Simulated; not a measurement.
# Pulling apart: apex to apex contact, between Ir (111) faces with pyramids, part 4 of 6

Aim: conductance and force as the electrodes are drawn apart.

DFT PBE, plane waves, PAW; relaxation of a junction, electrodes held but for their tips (the session's first sound run).

So far, conductance of the junction (G₀): step 3 (transmission, displacement -1 Å) 2.07; step 5 (displacement -0.7 Å) 1.76; step 7 (displacement -0.4 Å) 1.44.

## (8) Relaxing the junction, displacement -0.1 Å

This step: DFT PBE, plane waves, PAW; relaxation of a junction, electrodes held but for their tips.

The electrodes are moved to a displacement of -0.1 Å, starting from the last relaxed geometry, with the added length put in thirds behind each tip atom and into one gap between the tips; the free atoms then relax.

The cell differs from the one that the last finished run ended in (c 21.859 → 22.159 Å).

input.yaml reads:

```yaml
crystal:
  lattice:
    - [8.2095097296, 0.0, 0.0]
    - [4.1047548648, 7.1096439784, 0.0]
    - [0.0, 0.0, 22.1591544189]
  atoms:
    - { symbol: Ir, position: [0.722222222, 0.722222222, 0.0] }
    - { symbol: Ir, position: [0.722222222, 0.055555556, 0.0] }
    - { symbol: Ir, position: [0.722222222, 0.388888889, 0.0] }
    - { symbol: Ir, position: [0.055555556, 0.722222222, 0.0] }
    - { symbol: Ir, position: [0.055555556, 0.055555556, 0.0] }
    - { symbol: Ir, position: [0.055555556, 0.388888889, 0.0] }
    - { symbol: Ir, position: [0.388888889, 0.722222222, 0.0] }
    - { symbol: Ir, position: [0.388888889, 0.055555556, 0.0] }
    - { symbol: Ir, position: [0.388888889, 0.388888889, 0.0] }
    - { symbol: Ir, position: [0.833333333, 0.833333333, 0.100831715] }
    - { symbol: Ir, position: [0.833333333, 0.166666667, 0.100831715] }
    - { symbol: Ir, position: [0.833333333, 0.5, 0.100831715] }
    - { symbol: Ir, position: [0.166666667, 0.833333333, 0.100831715] }
    - { symbol: Ir, position: [0.166666667, 0.166666667, 0.100831715] }
    - { symbol: Ir, position: [0.166666667, 0.5, 0.100831715] }
    - { symbol: Ir, position: [0.5, 0.833333333, 0.100831715] }
    - { symbol: Ir, position: [0.5, 0.166666667, 0.100831715] }
    - { symbol: Ir, position: [0.5, 0.5, 0.100831715] }
    - { symbol: Ir, position: [0.944444444, 0.944444444, 0.201663429] }
    - { symbol: Ir, position: [0.944444444, 0.277777778, 0.201663429] }
    - { symbol: Ir, position: [0.944444444, 0.611111111, 0.201663429] }
    - { symbol: Ir, position: [0.277777778, 0.944444444, 0.201663429] }
    - { symbol: Ir, position: [0.277777778, 0.277777778, 0.201663429] }
    - { symbol: Ir, position: [0.277777778, 0.611111111, 0.201663429] }
    - { symbol: Ir, position: [0.611111111, 0.944444444, 0.201663429] }
    - { symbol: Ir, position: [0.611111111, 0.277777778, 0.201663429] }
    - { symbol: Ir, position: [0.611111111, 0.611111111, 0.201663429] }
    - { symbol: Ir, position: [0.395436113, 0.395436113, 0.295943952] }
    - { symbol: Ir, position: [0.709127774, 0.395436113, 0.295943952] }
    - { symbol: Ir, position: [0.395436113, 0.709127774, 0.295943952] }
    - { symbol: Ir, position: [0.5, 0.5, 0.39348723] }
    - { symbol: Ir, position: [0.5, 0.5, 0.505681054] }
    - { symbol: Ir, position: [0.604563887, 0.604563887, 0.603224333] }
    - { symbol: Ir, position: [0.290872226, 0.604563887, 0.603224333] }
    - { symbol: Ir, position: [0.604563887, 0.290872226, 0.603224333] }
    - { symbol: Ir, position: [0.388888889, 0.388888889, 0.697504855] }
    - { symbol: Ir, position: [0.388888889, 0.722222222, 0.697504855] }
    - { symbol: Ir, position: [0.388888889, 0.055555556, 0.697504855] }
    - { symbol: Ir, position: [0.722222222, 0.388888889, 0.697504855] }
    - { symbol: Ir, position: [0.722222222, 0.722222222, 0.697504855] }
    - { symbol: Ir, position: [0.722222222, 0.055555556, 0.697504855] }
    - { symbol: Ir, position: [0.055555556, 0.388888889, 0.697504855] }
    - { symbol: Ir, position: [0.055555556, 0.722222222, 0.697504855] }
    - { symbol: Ir, position: [0.055555556, 0.055555556, 0.697504855] }
    - { symbol: Ir, position: [0.5, 0.5, 0.79833657] }
    - { symbol: Ir, position: [0.5, 0.833333333, 0.79833657] }
    - { symbol: Ir, position: [0.5, 0.166666667, 0.79833657] }
    - { symbol: Ir, position: [0.833333333, 0.5, 0.79833657] }
    - { symbol: Ir, position: [0.833333333, 0.833333333, 0.79833657] }
    - { symbol: Ir, position: [0.833333333, 0.166666667, 0.79833657] }
    - { symbol: Ir, position: [0.166666667, 0.5, 0.79833657] }
    - { symbol: Ir, position: [0.166666667, 0.833333333, 0.79833657] }
    - { symbol: Ir, position: [0.166666667, 0.166666667, 0.79833657] }
    - { symbol: Ir, position: [0.611111111, 0.611111111, 0.899168284] }
    - { symbol: Ir, position: [0.611111111, 0.944444444, 0.899168284] }
    - { symbol: Ir, position: [0.611111111, 0.277777778, 0.899168284] }
    - { symbol: Ir, position: [0.944444444, 0.611111111, 0.899168284] }
    - { symbol: Ir, position: [0.944444444, 0.944444444, 0.899168284] }
    - { symbol: Ir, position: [0.944444444, 0.277777778, 0.899168284] }
    - { symbol: Ir, position: [0.277777778, 0.611111111, 0.899168284] }
    - { symbol: Ir, position: [0.277777778, 0.944444444, 0.899168284] }
    - { symbol: Ir, position: [0.277777778, 0.277777778, 0.899168284] }
kpoints:
  mp_grid: { grid: [2, 2, 1] }
scf:
  occupations: { method: fermi_dirac, width: 0.1 }
hamiltonian:
  xc: pbe
relax:
  constraints:
    - { sites: [0, 1, 2, 3, 4, 5, 6, 7, 8, 9, 10, 11, 12, 13, 14, 15, 16, 17, 18, 19, 20, 21, 22, 23, 24, 25, 26, 35, 36, 37, 38, 39, 40, 41, 42, 43, 44, 45, 46, 47, 48, 49, 50, 51, 52, 53, 54, 55, 56, 57, 58, 59, 60, 61] }
  f_tol: 0.06
  max_steps: 35
basis:
  ecutwfc: "350 eV"
```

Started as:

```console
$ dft run input.yaml --threads 8 --pin off --max-ram 20480MiB --backend cpu --events-out ev --progress --plain --runs-dir out
```

Numbers of over 12 decimals in the logs are rounded to 6 here.

The program printed:

```text
[...]
Crystal: 62 atoms, lattice volume = 1293.357 Å³
Basis set: ecut = 350 eV, 19327 PW (Γ), exchange–correlation on 108×108×288 points (8 copies of the dense FFT grid, shifted against one another)
Bands: 633, of which v1, the nominal top of the filled ones, is band 527 counted from 1 (526 counted from 0)
Symmetry: 12 space group operations
[...]
k-points: 2 of 4
[...]
- { symbol: Ir, position: [0.055556, 0.388889, 1.93548381287099e-10] }
    - { symbol: Ir, position: [0.388888889, 0.722222222, 1.93548381287099e-10] }
    - { symbol: Ir, position: [0.388889, 0.055556, 1.93548381287099e-10] }
[...]
- { symbol: Ir, position: [0.944444, 0.277777778, 0.899168] }
    - { symbol: Ir, position: [0.277777778, 0.611111, 0.899168] }
    - { symbol: Ir, position: [0.277777778, 0.944444444, 0.899168] }
    - { symbol: Ir, position: [0.277778, 0.277777778, 0.899168] }
[key lines of the parts left out:]
SCF converged after 8 iterations
Free energy (F): -739961.810981 eV
Fermi energy:    15.649366 eV
```

Run time: 81 s. Hardware: 8 threads of Arm Neoverse N1, shared host; peak memory 4.8 GiB.

Step by step:

```tsv
step	energy less that of the first step (eV)	largest force component (eV/Å)
1	0.0000	0.6728
2	-0.0592	0.1604
3	-0.0652	0.0344
```

The run keeps the 12 symmetry operations that it works with, so distortions that break them were not tested.

The atoms that moved most (Å):

```tsv
atom	dx	dy	dz	length
Ir33	-0.013	-0.007	-0.028	0.032
Ir34	0.013	-0.007	-0.028	0.032
Ir35	0.000	0.014	-0.028	0.032
Ir29	-0.013	0.007	0.028	0.032
Ir28	0.013	0.007	0.028	0.032
Ir30	0.000	-0.014	0.028	0.032
Ir32	0.000	0.000	0.021	0.021
Ir31	0.000	0.000	-0.021	0.021
```

The largest force component on a free atom ends at 0.034 eV/Å, under the limit of 0.06. 

## (9) Transmission between the leads, displacement -0.1 Å

This step: DFT PBE, plane waves, PAW; transmission of a junction between electrodes.

The transmission is computed for this geometry in the same way.

input.yaml reads:

```yaml
crystal:
  lattice:
    - [8.2095097296, 0.0, 0.0]
    - [4.1047548648, 7.1096439784, 0.0]
    - [0.0, 0.0, 22.1591544189]
  atoms:
    - { symbol: Ir, position: [0.722222222, 0.722222222, 2.0e-10] }
    - { symbol: Ir, position: [0.722222222, 0.055555556, 2.0e-10] }
    - { symbol: Ir, position: [0.722222222, 0.388888889, 2.0e-10] }
    - { symbol: Ir, position: [0.055555556, 0.722222222, 2.0e-10] }
    - { symbol: Ir, position: [0.0555555557, 0.0555555557, 2.0e-10] }
    - { symbol: Ir, position: [0.0555555557, 0.3888888887, 2.0e-10] }
    - { symbol: Ir, position: [0.388888889, 0.722222222, 2.0e-10] }
    - { symbol: Ir, position: [0.3888888887, 0.0555555557, 2.0e-10] }
    - { symbol: Ir, position: [0.388888889, 0.388888889, 2.0e-10] }
    - { symbol: Ir, position: [0.8333333333, 0.8333333333, 0.1008317147] }
    - { symbol: Ir, position: [0.833333333, 0.166666667, 0.1008317147] }
    - { symbol: Ir, position: [0.833333333, 0.5, 0.1008317147] }
    - { symbol: Ir, position: [0.166666667, 0.833333333, 0.1008317147] }
    - { symbol: Ir, position: [0.1666666667, 0.1666666667, 0.1008317147] }
    - { symbol: Ir, position: [0.166666667, 0.5, 0.1008317147] }
    - { symbol: Ir, position: [0.5, 0.833333333, 0.1008317147] }
    - { symbol: Ir, position: [0.5, 0.166666667, 0.1008317147] }
    - { symbol: Ir, position: [0.5, 0.5, 0.1008317147] }
    - { symbol: Ir, position: [0.9444444443, 0.9444444443, 0.2016634292] }
    - { symbol: Ir, position: [0.944444444, 0.277777778, 0.2016634292] }
    - { symbol: Ir, position: [0.9444444443, 0.6111111113, 0.2016634292] }
    - { symbol: Ir, position: [0.277777778, 0.944444444, 0.2016634292] }
    - { symbol: Ir, position: [0.277777778, 0.277777778, 0.2016634292] }
    - { symbol: Ir, position: [0.277777778, 0.611111111, 0.2016634292] }
    - { symbol: Ir, position: [0.6111111113, 0.9444444443, 0.2016634292] }
    - { symbol: Ir, position: [0.611111111, 0.277777778, 0.2016634292] }
    - { symbol: Ir, position: [0.611111111, 0.611111111, 0.2016634292] }
    - { symbol: Ir, position: [0.3964533557, 0.3964533557, 0.2972284947] }
    - { symbol: Ir, position: [0.7070932885, 0.3964533557, 0.2972284947] }
    - { symbol: Ir, position: [0.3964533557, 0.7070932885, 0.2972284947] }
    - { symbol: Ir, position: [0.5, 0.5, 0.3925473033] }
    - { symbol: Ir, position: [0.5, 0.5, 0.5066209811] }
    - { symbol: Ir, position: [0.6035466443, 0.6035466443, 0.6019397897] }
    - { symbol: Ir, position: [0.2929067115, 0.6035466443, 0.6019397897] }
    - { symbol: Ir, position: [0.6035466443, 0.2929067115, 0.6019397897] }
    - { symbol: Ir, position: [0.388888889, 0.388888889, 0.6975048552] }
    - { symbol: Ir, position: [0.388888889, 0.722222222, 0.6975048552] }
    - { symbol: Ir, position: [0.3888888887, 0.0555555557, 0.6975048552] }
    - { symbol: Ir, position: [0.722222222, 0.388888889, 0.6975048552] }
    - { symbol: Ir, position: [0.722222222, 0.722222222, 0.6975048552] }
    - { symbol: Ir, position: [0.722222222, 0.055555556, 0.6975048552] }
    - { symbol: Ir, position: [0.0555555557, 0.3888888887, 0.6975048552] }
    - { symbol: Ir, position: [0.055555556, 0.722222222, 0.6975048552] }
    - { symbol: Ir, position: [0.0555555557, 0.0555555557, 0.6975048552] }
    - { symbol: Ir, position: [0.5, 0.5, 0.7983365697] }
    - { symbol: Ir, position: [0.5, 0.833333333, 0.7983365697] }
    - { symbol: Ir, position: [0.5, 0.166666667, 0.7983365697] }
    - { symbol: Ir, position: [0.833333333, 0.5, 0.7983365697] }
    - { symbol: Ir, position: [0.8333333333, 0.8333333333, 0.7983365697] }
    - { symbol: Ir, position: [0.833333333, 0.166666667, 0.7983365697] }
    - { symbol: Ir, position: [0.166666667, 0.5, 0.7983365697] }
    - { symbol: Ir, position: [0.166666667, 0.833333333, 0.7983365697] }
    - { symbol: Ir, position: [0.1666666667, 0.1666666667, 0.7983365697] }
    - { symbol: Ir, position: [0.611111111, 0.611111111, 0.8991682842] }
    - { symbol: Ir, position: [0.6111111113, 0.9444444443, 0.8991682842] }
    - { symbol: Ir, position: [0.611111111, 0.277777778, 0.8991682842] }
    - { symbol: Ir, position: [0.9444444443, 0.6111111113, 0.8991682842] }
    - { symbol: Ir, position: [0.9444444443, 0.9444444443, 0.8991682842] }
    - { symbol: Ir, position: [0.944444444, 0.277777778, 0.8991682842] }
    - { symbol: Ir, position: [0.277777778, 0.611111111, 0.8991682842] }
    - { symbol: Ir, position: [0.277777778, 0.944444444, 0.8991682842] }
    - { symbol: Ir, position: [0.277777778, 0.277777778, 0.8991682842] }
kpoints:
  mp_grid: { grid: [4, 4, 1] }
scf:
  occupations: { method: fermi_dirac, width: 0.1 }
hamiltonian:
  xc: pbe
output:
  transmission:
    leads: [[53, 0]]
    e_range: [-0.28, 0.28]
    de: 0.035
    kmesh: [4, 4]
  write_potential: true
  write_density: true
  volumetric_format: npy
```

The program printed:

```text
[...]
Crystal: 62 atoms, lattice volume = 1293.357 Å³
Basis set: ecut = 420 eV, 25245 PW (Γ)
Bands: 633, of which v1, the nominal top of the filled ones, is band 527 counted from 1 (526 counted from 0)
Symmetry: 12 space group operations
[...]
k-points: 4 of 16
[...]
--- Transmission ---
  basis      : 511 plane waves across, 39 finite elements along
  points     : 4, standing for a mesh of 4 x 4
[...]
filled         : 32.1 meV under the level at which it is neutral
    channels       : 1.325000e1 a spin
[...]
junction   : crystal 0 to crystal 0, -0.42 to 19.51 Å
    transmission   : 1.123468e0 a spin
[...]
resistance     : 5.5097e-3 Ω µm² beyond half of each lead's own
[key lines of the parts left out:]
SCF converged after 11 iterations
Free energy (F): -739964.077625 eV
Fermi energy:    15.720046 eV
```

Wall time 28 min (8 threads); peak memory 12 GiB.

Transmission, one spin against energy, zero at the Fermi level:

```tsv
energy (eV)	transmission, one spin
-0.280	1.11
-0.245	0.999
-0.210	0.967
-0.175	0.968
-0.140	0.945
-0.105	0.959
-0.070	0.988
-0.035	1.03
0.000	1.12
0.035	1.36
0.070	1.67
0.105	2.01
0.140	1.94
0.175	1.84
0.210	1.97
0.245	1.84
0.280	1.88
```

The conductance is 1.24 G₀. The conductance is 0.86 times that of the last run that gave one. The lead's Hamiltonian steps by 30.4 meV, which the program calls too much for a lead. The largest term of the program's error estimate is 44 %, from band edges of the leads and from resonances.

## (10) Relaxation of the scattering region, displacement 0.3 Å

This step: DFT PBE, plane waves, PAW; relaxation of a junction, electrodes held but for their tips.

The electrodes are moved to a displacement of 0.3 Å, starting from the last relaxed geometry, with the added length put in thirds behind each tip atom and into one gap between the tips; the free atoms then relax.

The cell differs from the one that the last finished run ended in (c 22.159 → 22.559 Å).

input.yaml reads:

```yaml
crystal:
  lattice:
    - [8.2095097296, 0.0, 0.0]
    - [4.1047548648, 7.1096439784, 0.0]
    - [0.0, 0.0, 22.5591544189]
  atoms:
    - { symbol: Ir, position: [0.722222222, 0.722222222, 0.0] }
    - { symbol: Ir, position: [0.722222222, 0.055555556, 0.0] }
    - { symbol: Ir, position: [0.722222222, 0.388888889, 0.0] }
    - { symbol: Ir, position: [0.055555556, 0.722222222, 0.0] }
    - { symbol: Ir, position: [0.055555556, 0.055555556, 0.0] }
    - { symbol: Ir, position: [0.055555556, 0.388888889, 0.0] }
    - { symbol: Ir, position: [0.388888889, 0.722222222, 0.0] }
    - { symbol: Ir, position: [0.388888889, 0.055555556, 0.0] }
    - { symbol: Ir, position: [0.388888889, 0.388888889, 0.0] }
    - { symbol: Ir, position: [0.833333333, 0.833333333, 0.099043851] }
    - { symbol: Ir, position: [0.833333333, 0.166666667, 0.099043851] }
    - { symbol: Ir, position: [0.833333333, 0.5, 0.099043851] }
    - { symbol: Ir, position: [0.166666667, 0.833333333, 0.099043851] }
    - { symbol: Ir, position: [0.166666667, 0.166666667, 0.099043851] }
    - { symbol: Ir, position: [0.166666667, 0.5, 0.099043851] }
    - { symbol: Ir, position: [0.5, 0.833333333, 0.099043851] }
    - { symbol: Ir, position: [0.5, 0.166666667, 0.099043851] }
    - { symbol: Ir, position: [0.5, 0.5, 0.099043851] }
    - { symbol: Ir, position: [0.944444444, 0.944444444, 0.198087702] }
    - { symbol: Ir, position: [0.944444444, 0.277777778, 0.198087702] }
    - { symbol: Ir, position: [0.944444444, 0.611111111, 0.198087702] }
    - { symbol: Ir, position: [0.277777778, 0.944444444, 0.198087702] }
    - { symbol: Ir, position: [0.277777778, 0.277777778, 0.198087702] }
    - { symbol: Ir, position: [0.277777778, 0.611111111, 0.198087702] }
    - { symbol: Ir, position: [0.611111111, 0.944444444, 0.198087702] }
    - { symbol: Ir, position: [0.611111111, 0.277777778, 0.198087702] }
    - { symbol: Ir, position: [0.611111111, 0.611111111, 0.198087702] }
    - { symbol: Ir, position: [0.396453356, 0.396453356, 0.291958288] }
    - { symbol: Ir, position: [0.707093289, 0.396453356, 0.291958288] }
    - { symbol: Ir, position: [0.396453356, 0.707093289, 0.291958288] }
    - { symbol: Ir, position: [0.5, 0.5, 0.391497371] }
    - { symbol: Ir, position: [0.5, 0.5, 0.509458777] }
    - { symbol: Ir, position: [0.603546644, 0.603546644, 0.608997859] }
    - { symbol: Ir, position: [0.292906711, 0.603546644, 0.608997859] }
    - { symbol: Ir, position: [0.603546644, 0.292906711, 0.608997859] }
    - { symbol: Ir, position: [0.388888889, 0.388888889, 0.702868445] }
    - { symbol: Ir, position: [0.388888889, 0.722222222, 0.702868445] }
    - { symbol: Ir, position: [0.388888889, 0.055555556, 0.702868445] }
    - { symbol: Ir, position: [0.722222222, 0.388888889, 0.702868445] }
    - { symbol: Ir, position: [0.722222222, 0.722222222, 0.702868445] }
    - { symbol: Ir, position: [0.722222222, 0.055555556, 0.702868445] }
    - { symbol: Ir, position: [0.055555556, 0.388888889, 0.702868445] }
    - { symbol: Ir, position: [0.055555556, 0.722222222, 0.702868445] }
    - { symbol: Ir, position: [0.055555556, 0.055555556, 0.702868445] }
    - { symbol: Ir, position: [0.5, 0.5, 0.801912296] }
    - { symbol: Ir, position: [0.5, 0.833333333, 0.801912296] }
    - { symbol: Ir, position: [0.5, 0.166666667, 0.801912296] }
    - { symbol: Ir, position: [0.833333333, 0.5, 0.801912296] }
    - { symbol: Ir, position: [0.833333333, 0.833333333, 0.801912296] }
    - { symbol: Ir, position: [0.833333333, 0.166666667, 0.801912296] }
    - { symbol: Ir, position: [0.166666667, 0.5, 0.801912296] }
    - { symbol: Ir, position: [0.166666667, 0.833333333, 0.801912296] }
    - { symbol: Ir, position: [0.166666667, 0.166666667, 0.801912296] }
    - { symbol: Ir, position: [0.611111111, 0.611111111, 0.900956148] }
    - { symbol: Ir, position: [0.611111111, 0.944444444, 0.900956148] }
    - { symbol: Ir, position: [0.611111111, 0.277777778, 0.900956148] }
    - { symbol: Ir, position: [0.944444444, 0.611111111, 0.900956148] }
    - { symbol: Ir, position: [0.944444444, 0.944444444, 0.900956148] }
    - { symbol: Ir, position: [0.944444444, 0.277777778, 0.900956148] }
    - { symbol: Ir, position: [0.277777778, 0.611111111, 0.900956148] }
    - { symbol: Ir, position: [0.277777778, 0.944444444, 0.900956148] }
    - { symbol: Ir, position: [0.277777778, 0.277777778, 0.900956148] }
kpoints:
  mp_grid: { grid: [2, 2, 1] }
scf:
  occupations: { method: fermi_dirac, width: 0.1 }
hamiltonian:
  xc: pbe
relax:
  constraints:
    - { sites: [0, 1, 2, 3, 4, 5, 6, 7, 8, 9, 10, 11, 12, 13, 14, 15, 16, 17, 18, 19, 20, 21, 22, 23, 24, 25, 26, 35, 36, 37, 38, 39, 40, 41, 42, 43, 44, 45, 46, 47, 48, 49, 50, 51, 52, 53, 54, 55, 56, 57, 58, 59, 60, 61] }
  f_tol: 0.06
  max_steps: 35
basis:
  ecutwfc: "350 eV"
```

The program printed:

```text
[...]
Crystal: 62 atoms, lattice volume = 1316.703 Å³
Basis set: ecut = 350 eV, 19677 PW (Γ), exchange–correlation on 108×108×288 points (8 copies of the dense FFT grid, shifted against one another)
Bands: 633, of which v1, the nominal top of the filled ones, is band 527 counted from 1 (526 counted from 0)
Symmetry: 12 space group operations
[...]
k-points: 2 of 4
[...]
- { symbol: Ir, position: [0.055556, 0.388889, -3.387096713094378e-10] }
    - { symbol: Ir, position: [0.388888889, 0.722222222, -3.387096713094378e-10] }
    - { symbol: Ir, position: [0.388889, 0.055556, -3.387096713094378e-10] }
[...]
- { symbol: Ir, position: [0.944444, 0.277777778, 0.900956] }
    - { symbol: Ir, position: [0.277777778, 0.611111, 0.900956] }
    - { symbol: Ir, position: [0.277777778, 0.944444444, 0.900956] }
    - { symbol: Ir, position: [0.277778, 0.277777778, 0.900956] }
[key lines of the parts left out:]
SCF converged after 8 iterations
Free energy (F): -739961.169095 eV
Fermi energy:    15.295407 eV
```

It took 2 min on 8 threads; peak memory 4.9 GiB; 15 min of CPU time.

The largest force component on a free atom ends at 0.036 eV/Å, under the limit of 0.06. 

(Part 4 of 6 ends here.)

[Logs are printed without paths, hosts, clocks, repeated set-up lines and the standing remarks that a program may print on its own settings, such as how far it seeks lower states.]

[Hosts, paths, dates, database ids (printed as entryN), source tags and the programs' standing remarks are cut or masked in the printed files.]
